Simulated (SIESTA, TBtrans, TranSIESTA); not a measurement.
# Transport through 2 layers of Al in Cu(111), on the host's in-plane sites (partly relaxed at zero bias, lead layers held), part 4 of 4

Aim: how much does the transmission of 2 layers of Al in Cu(111), on the host's in-plane sites (partly relaxed at zero bias, lead layers held) hang on the level of theory, and what does each level cost? The current runs along the third cell vector; the first and last atoms are layers of the leads.

SIESTA 5.4.2, TranSIESTA 5.4.2 and TBtrans 5.4.2; PBE, numerical atomic orbitals (DZP), PseudoDojo norm-conserving files converted to PSML; periodic bulk run (the session's first sound run).

So far, transmission at the Fermi level: step 5 (T(E) at 0 V) 0.714; step 7 (case periodic cell) 0.714; step 9 (case basis SZP, periodic cell) 0.715. Also open channels of the lead: 0.802 in steps 5, 7 and 9.

In doubt: a PseudoDojo file used here is known to give poor structures and forces (steps 12, 13), which bears on pressures, cells, forces and phonons.

## 11. Transmission at zero bias, case functional LDA, periodic cell

This step: LDA, numerical atomic orbitals (DZP), PseudoDojo norm-conserving files converted to PSML; Hamiltonian of the periodic cell between leads' self-energies (TBtrans 5.4.2).

Contents of TBT.fdf:

```
TS.Voltage 0 eV
TBT.HS DEV.TSHS
%block TBT.k
  20 0 0 0.0
  0 20 0 0.0
  0 0 1 0.0
%endblock TBT.k
%block TBT.Contour.line
  from -0.62 eV to 0.62 eV
  delta 0.04 eV
  method mid-rule
%endblock TBT.Contour.line
TBT.T.Bulk true
TBT.DOS.Gf true
TBT.T.Eig 0
TBT.Elecs.Eta 0.0001 eV
%include DEV.fdf
```

On the command line:

```bash
$ OMP_NUM_THREADS=1 mpirun -n 4 tbtrans TBT.fdf > lda.tbt0.out
```

The log of the run:

```text
[set-up: chosen lines alone; mixer, timer, moment and ruler lines and repeats of a warning are left out throughout]
                           *  WELCOME TO TBtrans  *
reinit: Reading from file TBT.fdf
reinit: System Label: DEV
tbt: Number of transport k-points = 202
tbt: Electronic temperature (reference)             =  300.0000 K
tbt: No applied bias
tbt:           >> Electrodes <<
tbt: >> Left
tbt:   Chemical shift                               =    0.000000 eV
tbt:   Electronic temperature                       =  300.000000 K
[...]
tbt:   Electronic temperature                       =  300.000000 K
tbt:   Electrode self-energy imaginary Eta          =  0.1000E-03 eV
ts:              >> TBtrans contour <<
 Left principal cell is perfect!
 Right principal cell is perfect!
Region (9): [A]-device
  [ 4 -- 12 ]
  [ 1 -- 3 ]
  [ 4 -- 6 ]
  [ 13 -- 15 ]
  [ 10 -- 12 ]
Region (4): [TRI] device region
tbt: [memory] sum of electrode and sparse: 5.458 MB
tbt: Estimated file size of DEV.TBT.nc: 6.605 MB
[...]
Currents (ensure entire Fermi function window):
Left -> Right, V [V] / I [A]:  0.00000     V /  0.00000     A
Left -> Right, V [V] / P [W]:  0.00000     V /  0.00000     W
```

The job ended after 39 s (4 MPI ranks of Arm Neoverse V1, shared host; peak memory 0.2 GiB).

One spin. Table of transmission by energy, zero at the Fermi level:

| energy (eV) | transmission |
| --- | --- |
| -0.600 | 0.617 |
| -0.560 | 0.617 |
| -0.520 | 0.616 |
| -0.480 | 0.645 |
| -0.440 | 0.648 |
| -0.400 | 0.650 |
| -0.360 | 0.650 |
| -0.320 | 0.655 |
| -0.280 | 0.686 |
| -0.240 | 0.705 |
| -0.200 | 0.710 |
| -0.160 | 0.713 |
| -0.120 | 0.713 |
| -0.080 | 0.711 |
| -0.040 | 0.708 |
| 0.000 | 0.708 |
| 0.040 | 0.707 |
| 0.080 | 0.705 |
| 0.120 | 0.702 |
| 0.160 | 0.697 |
| 0.200 | 0.695 |
| 0.240 | 0.693 |
| 0.280 | 0.691 |
| 0.320 | 0.689 |
| 0.360 | 0.687 |
| 0.400 | 0.685 |
| 0.440 | 0.687 |
| 0.480 | 0.692 |
| 0.520 | 0.696 |
| 0.560 | 0.698 |
| 0.600 | 0.728 |

The conductance is 0.708 G0, 0.79 % under that of the case PBE, DZP. Per area that is a resistance of 0.00105 Ω µm², or 0.119 fΩ m² once the contact resistance of the lead's 0.7988 channels (thermal mean) is taken off.

## 12. Self-consistent junction, 0 V

This step: PBE, numerical atomic orbitals (DZP), PseudoDojo norm-conserving files converted to PSML; periodic run of the junction (SIESTA 5.4.2).

 The transverse mesh named in this case acts in the transmission step alone.

Contents of DEV.fdf:

```
SystemLabel DEV
NumberOfAtoms 15
NumberOfSpecies 2
%block ChemicalSpeciesLabel
  1 29 Cu
  2 13 Al
%endblock ChemicalSpeciesLabel
LatticeConstant 1.0 Ang
%block LatticeVectors
  2.573869 0.000000 0.000000
  1.286934 2.229036 0.000000
  0.000000 0.000000 33.066811
%endblock LatticeVectors
AtomicCoordinatesFormat Ang
%block AtomicCoordinatesAndAtomicSpecies
  0.000000 0.000000 1.050777 1
  1.286934 0.743012 3.152332 1
  2.573869 1.486024 5.253887 1
  -0.000000 -0.000001 7.355455 1
  1.286934 0.743012 9.467692 1
  2.573865 1.486021 11.591233 1
  -0.000001 -0.000001 14.031744 2
  1.286935 0.743013 16.933698 2
  2.573875 1.486028 19.374177 1
  -0.000003 -0.000002 21.497388 1
  1.286935 0.743012 23.609649 1
  2.573873 1.486025 25.711077 1
  0.000000 0.000000 27.812924 1
  1.286934 0.743012 29.914479 1
  2.573869 1.486024 32.016034 1
%endblock AtomicCoordinatesAndAtomicSpecies
XC.Functional GGA
XC.Authors PBE
PAO.BasisSize DZP
PAO.EnergyShift 0.01 Ry
PAO.SplitNorm 0.15
Mesh.Cutoff 300 Ry
ElectronicTemperature 300 K
Spin non-polarized
MaxSCFIterations 200
SCF.MustConverge true
SCF.DM.Tolerance 0.0001
SCF.H.Tolerance 0.001 eV
SCF.Mixer.Method Pulay
SCF.Mixer.Weight 0.05
SCF.Mixer.History 10
WriteMullikenPop 1
%block kgrid.MonkhorstPack
  10 0 0 0.0
  0 10 0 0.0
  0 0 2 0.0
%endblock kgrid.MonkhorstPack
%block TS.Elecs
  Left
  Right
%endblock TS.Elecs
%block TS.Elec.Left
  HS ELEC.TSHS
  DM-init bulk
  chemical-potential Left
  semi-inf-direction -A3
  electrode-position 1
  bulk true
  Eta 0.0001 eV
  Out-of-core true
  tbt.Out-of-core false
%endblock TS.Elec.Left
%block TS.Elec.Right
  HS ELEC.TSHS
  DM-init bulk
  chemical-potential Right
  semi-inf-direction +A3
  electrode-position end -1
  bulk true
  Eta 0.0001 eV
  Out-of-core true
  tbt.Out-of-core false
%endblock TS.Elec.Right
%block TS.ChemPots
  Left
  Right
%endblock TS.ChemPots
%block TS.ChemPot.Left
  mu V/2
  contour.eq
    begin
      C-Left
      T-Left
    end
%endblock TS.ChemPot.Left
%block TS.Contour.C-Left
  part circle
  from -130.0 eV + V/2 to -10 kT + V/2
  points 40
  method g-legendre
%endblock TS.Contour.C-Left
%block TS.Contour.T-Left
  part tail
  from prev to inf
  points 10
  method g-fermi
%endblock TS.Contour.T-Left
%block TS.ChemPot.Right
  mu -V/2
  contour.eq
    begin
      C-Right
      T-Right
    end
%endblock TS.ChemPot.Right
%block TS.Contour.C-Right
  part circle
  from -130.0 eV - V/2 to -10 kT - V/2
  points 40
  method g-legendre
%endblock TS.Contour.C-Right
%block TS.Contour.T-Right
  part tail
  from prev to inf
  points 10
  method g-fermi
%endblock TS.Contour.T-Right
TS.Elecs.Neglect.Principal true
TS.Contours.Eq.Pole 2.5 eV
%block TS.Contours.nEq
  neq
%endblock TS.Contours.nEq
%block TS.Contour.nEq.neq
  part line
  from -|V|/2 - 5 kT to |V|/2 + 5 kT
  delta 0.02 eV
  method mid-rule
%endblock TS.Contour.nEq.neq
Diag.ParallelOverK true
SaveElectrostaticPotential true
DM.UseSaveDM true
SolutionMethod diagon
TS.HS.Save true
```

On the command line:

```bash
$ OMP_NUM_THREADS=1 mpirun -n 4 siesta DEV.fdf > dense.scf0.out
```

The log of the run:

```text
[...]
initatomlists: Number of atoms, orbitals, and projectors:     15   273   270
siesta: k-grid: Number of k-points = 116
Attempting to read DM from file... Failed...
InitMesh: MESH = 24 x 24 x 360 = 207360
[...]
iscf     Eharris(eV)        E_KS(eV)     FreeEng(eV)     dDmax    Ef(eV) dHmax(eV)
[...]
scf:   27   -67183.943083   -67183.943082   -67183.954576  0.000092 -1.689342  0.002361
   scf:   28   -67183.943088   -67183.943085   -67183.954577  0.000183 -1.689512  0.001644
   scf:   29   -67183.943088   -67183.943086   -67183.954577  0.000077 -1.689355  0.002227
   scf:   30   -67183.943088   -67183.943087   -67183.954577  0.000059 -1.689340  0.000888
[...]
SCF Convergence by DM+H criterion
max |DM_out - DM_in|         :     0.0000593424
max |H_out - H_in|      (eV) :     0.0008884809
SCF cycle converged after 30 iterations
siesta:         Total =  -67183.943087
siesta:         Fermi =      -1.689340
Job completed
```

Elapsed: 1.7 min, on 4 MPI ranks; peak memory 0.91 GiB.

Counted from each run's Fermi level, the end layer's on-site energies lie 0.0029 eV from those of the bulk electrode, a small step on average. The largest force on an atom between the electrode layers is 0.52 eV/Å.

## 13. Transmission at zero bias

This step: PBE, numerical atomic orbitals (DZP), PseudoDojo norm-conserving files converted to PSML; Hamiltonian of the periodic cell between leads' self-energies (TBtrans 5.4.2).

Edit TBT.fdf of step 11 so:

```diff
@@ -3,4 +3,4 @@
 %block TBT.k
-  20 0 0 0.0
-  0 20 0 0.0
+  40 0 0 0.0
+  0 40 0 0.0
   0 0 1 0.0
```

On the command line:

```bash
$ OMP_NUM_THREADS=1 mpirun -n 4 tbtrans TBT.fdf > dense.tbt0.out
```

The log of the run:

```text
[set-up: chosen lines alone; mixer, timer, moment and ruler lines and repeats of a warning are left out throughout]
                           *  WELCOME TO TBtrans  *
reinit: Reading from file TBT.fdf
reinit: System Label: DEV
tbt: Number of transport k-points = 802
tbt: Electronic temperature (reference)             =  300.0000 K
tbt: No applied bias
tbt:           >> Electrodes <<
tbt: >> Left
tbt:   Chemical shift                               =    0.000000 eV
tbt:   Electronic temperature                       =  300.000000 K
[...]
tbt:   Electronic temperature                       =  300.000000 K
tbt:   Electrode self-energy imaginary Eta          =  0.1000E-03 eV
ts:              >> TBtrans contour <<
 Left principal cell is perfect!
 Right principal cell is perfect!
Region (9): [A]-device
  [ 4 -- 12 ]
  [ 1 -- 3 ]
  [ 4 -- 6 ]
  [ 13 -- 15 ]
  [ 10 -- 12 ]
Region (4): [TRI] device region
tbt: [memory] sum of electrode and sparse: 5.414 MB
tbt: Estimated file size of DEV.TBT.nc: 26.206 MB
[...]
Currents (ensure entire Fermi function window):
Left -> Right, V [V] / I [A]:  0.00000     V /  0.00000     A
Left -> Right, V [V] / P [W]:  0.00000     V /  0.00000     W
```

Elapsed: 2.5 min, on 4 MPI ranks; peak memory 0.25 GiB.

One spin. Table of transmission by energy, zero at the Fermi level:

energy (eV), transmission and a bar from the least value:
```
   -0.600      0.626 
   -0.560      0.636 ###
   -0.520      0.639 ####
   -0.480      0.647 #######
   -0.440      0.650 ########
   -0.400      0.652 ########
   -0.360      0.654 #########
   -0.320      0.657 ##########
   -0.280      0.671 ###############
   -0.240      0.684 ###################
   -0.200      0.688 ####################
   -0.160      0.692 #####################
   -0.120      0.693 ######################
   -0.080      0.692 #####################
   -0.040      0.690 #####################
    0.000      0.688 ####################
    0.040      0.690 #####################
    0.080      0.696 #######################
    0.120      0.700 ########################
    0.160      0.718 ##############################
    0.200      0.718 ##############################
    0.240      0.716 #############################
    0.280      0.712 ############################
    0.320      0.705 ##########################
    0.360      0.706 ##########################
    0.400      0.705 ##########################
    0.440      0.704 #########################
    0.480      0.702 #########################
    0.520      0.701 #########################
    0.560      0.702 #########################
    0.600      0.718 ##############################
```

The conductance is 0.690 G0, 3.2 % under that of the case PBE, DZP. Per area that is a resistance of 0.00107 Ω µm², or 0.131 fΩ m² once the contact resistance of the lead's 0.7864 channels (thermal mean) is taken off.

## 14. Levels compared

This step: transmission of one junction over levels of basis, functional and code, with cost (SIESTA post-processed).

The levels are set side by side. They share one geometry, unless a row names other leads, so they differ by the settings that each row names.

Times from shared hosts. Ladder, by row:

| level | program | T at E_F, sum over listed spins | conductance (G0) | r.m.s. of T(E) from the first row | core-minutes, all zero-bias steps |
| --- | --- | --- | --- | --- | --- |
| PBE, DZP | TBtrans | 0.7138 | 0.7134 | 0 | 15.4 |
| periodic cell | TBtrans | 0.7136 | 0.7131 | 0.001697 | 10.36 |
| basis SZP, periodic cell | TBtrans | 0.7152 | 0.7162 | 0.008603 | 4.94 |
| functional LDA, periodic cell | TBtrans | 0.7079 | 0.7078 | 0.004963 | 9.36 |
| periodic cell, transverse k mesh 40×40 | TBtrans | 0.6881 | 0.6903 | 0.01636 | 17.86 |

1e-10 stands for smaller values and for energies where a level's lead has no channel. Transmission against energy, zero at the Fermi level:

| energy (eV) | PBE, DZP | periodic cell | basis SZP, periodic cell | functional LDA, periodic cell | periodic cell, transverse k mesh … |
| --- | --- | --- | --- | --- | --- |
| -0.600 | 0.624 | 0.625 | 0.631 | 0.617 | 0.626 |
| -0.560 | 0.622 | 0.623 | 0.632 | 0.617 | 0.636 |
| -0.520 | 0.624 | 0.625 | 0.632 | 0.616 | 0.639 |
| -0.440 | 0.654 | 0.655 | 0.658 | 0.648 | 0.650 |
| -0.400 | 0.656 | 0.656 | 0.660 | 0.650 | 0.652 |
| -0.360 | 0.657 | 0.657 | 0.661 | 0.650 | 0.654 |
| -0.320 | 0.661 | 0.661 | 0.670 | 0.655 | 0.657 |
| -0.280 | 0.691 | 0.685 | 0.700 | 0.686 | 0.671 |
| -0.200 | 0.714 | 0.714 | 0.728 | 0.710 | 0.688 |
| -0.160 | 0.718 | 0.717 | 0.728 | 0.713 | 0.692 |
| -0.120 | 0.719 | 0.718 | 0.726 | 0.713 | 0.693 |
| -0.080 | 0.717 | 0.716 | 0.723 | 0.711 | 0.692 |
| -0.040 | 0.715 | 0.714 | 0.720 | 0.708 | 0.690 |
| 0.000 | 0.714 | 0.714 | 0.715 | 0.708 | 0.688 |
| 0.040 | 0.712 | 0.712 | 0.713 | 0.707 | 0.690 |
| 0.080 | 0.710 | 0.710 | 0.712 | 0.705 | 0.696 |
| 0.120 | 0.706 | 0.706 | 0.709 | 0.702 | 0.700 |
| 0.160 | 0.703 | 0.703 | 0.705 | 0.697 | 0.718 |
| 0.200 | 0.700 | 0.700 | 0.700 | 0.695 | 0.718 |
| 0.280 | 0.695 | 0.695 | 0.695 | 0.691 | 0.712 |
| 0.320 | 0.692 | 0.692 | 0.693 | 0.689 | 0.705 |
| 0.360 | 0.690 | 0.690 | 0.690 | 0.687 | 0.706 |
| 0.400 | 0.688 | 0.687 | 0.688 | 0.685 | 0.705 |
| 0.440 | 0.690 | 0.690 | 0.686 | 0.687 | 0.704 |
| 0.520 | 0.696 | 0.697 | 0.692 | 0.696 | 0.701 |
| 0.560 | 0.697 | 0.698 | 0.694 | 0.698 | 0.702 |
| 0.600 | 0.720 | 0.726 | 0.693 | 0.728 | 0.718 |

## 15. Results

- conductance, PBE, DZP: 0.713 G₀
- conductance, periodic cell: 0.713 G₀
- conductance, basis SZP, periodic cell: 0.716 G₀
- conductance, functional LDA, periodic cell: 0.708 G₀
- conductance, periodic cell, transverse k mesh 40×40: 0.690 G₀

What this shows: The conductance is 0.713 G0 by PBE, DZP and spans 0.690 (periodic cell, transverse k mesh 40×40) to 0.716 G0 (basis SZP, periodic cell) over the 5 levels of the ladder counted here; side tests aren't counted. So the choice moves it by 3.7 %; the share of each level's own lead channels that is reflected runs from 11 to 12 %. In the case PBE, DZP the junction passes 89 % of what the lead's channels allow, close to ballistic. Among rungs that give a conductance the cost spans 4.9 to 18 core-minutes on shared hosts, where costs within about 30 % count as alike and the number of cycles enters too; among the ladder's rungs the cheapest within 10 % of the conductance by PBE, DZP is basis SZP, periodic cell, a match at the Fermi level that need not hold over the whole curve. The relaxation did not reach its force limit, so the geometry of all these runs is only partly relaxed. T(E) is not on one transverse mesh throughout (20×20 and 40×40), so differences between cases hold the meshes' errors too. TranSIESTA warns that the electrodes have fewer than the 20 k-points along the current that it recommends. The first level has open boundaries; rungs on a periodic cell are best compared with each other, since against an open run the change of boundary enters too. The film keeps the host's in-plane lattice and layer stacking, a strained phase that need not be stable. Of the session's 17 records, 4 are not shown: repeated electrode runs and relaxations, cycles of the same form as earlier ones, some side tests of settings, or summaries that rest on unsound runs.

[Logs are printed without paths, hosts, clocks, repeated set-up lines and the standing remarks that a program may print on its own settings, such as how far it seeks lower states.]

[Hosts, paths, dates, database ids (printed as entryN), source tags and the programs' standing remarks are cut or masked in the printed files.]

[The hand estimate by Mott's formula is printed only where it lies within 25 % of the full integral.]
